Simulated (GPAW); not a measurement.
# Polarising Bi2Te3 quintuple layer monolayer with a field along the normal

The dipole of the cell at several fields, atoms fixed. What does the strongest field give, and what length does the slope stand for?

How it was computed: GPAW 26.7.0, plane waves (400 eV), PAW setups, PBE, 9×9 mesh, a dipole layer in the vacuum; geometry relaxed without an applied field with GPAW. The cell's area is 16.93 Å², and e/ε0 = 180.95 V Å.

The runs, one held back:

| field (V/Å) | dipole (e Å) |
| --- | --- |
| −0.2 | −0.1857 |
| −0.1 | −0.0929 |
| −0.05 | −0.0464 |
| 0.05 | 0.0464 |
| 0.1 | 0.0929 |
| 0.2 | 0.1857 |
| 0.3 | ? |

To predict: What is the dipole at 0.3 V/Å?

**Working.** A line through the 6 points has the slope α = 0.929 e Å per V/Å and the intercept p₀ = −0.0000 e Å (r.m.s. residual 3.1e−05). At 0.3 V/Å it gives p = −0.0000 + 0.929 × 0.3 = 0.2786 e Å; the run gives 0.2787 e Å, so the response stays linear to 0.0 % of the induced part. Dividing by ε0 and the area: α/(ε0 A) = 0.929 × 180.95 / 16.93 = 9.92 Å, against 7.56 Å between the outer nuclei. For a gapped layer this length is t(1 − 1/ε), so it fixes ε only once a thickness t is chosen.

Caveats: This is the electronic response alone; ions that move would add to it in polar layers. No run was spin-polarised, so magnetic states weren't tested. Spin-orbit coupling is left out, which matters for the heavier atoms here.

Measured cost of this study's runs, whether or not they are used above (GPAW, PBE, Bi2Te3, 5 atoms, k-mesh 9×9), all on 1 thread of Arm Neoverse V2, shared host:

| run | cutoff | runs | wall time |
| --- | --- | --- | --- |
| relaxation | 600 eV | 1 | 24 min |
| whole script | 400 eV | 8 | 66 s to 4.6 min each |
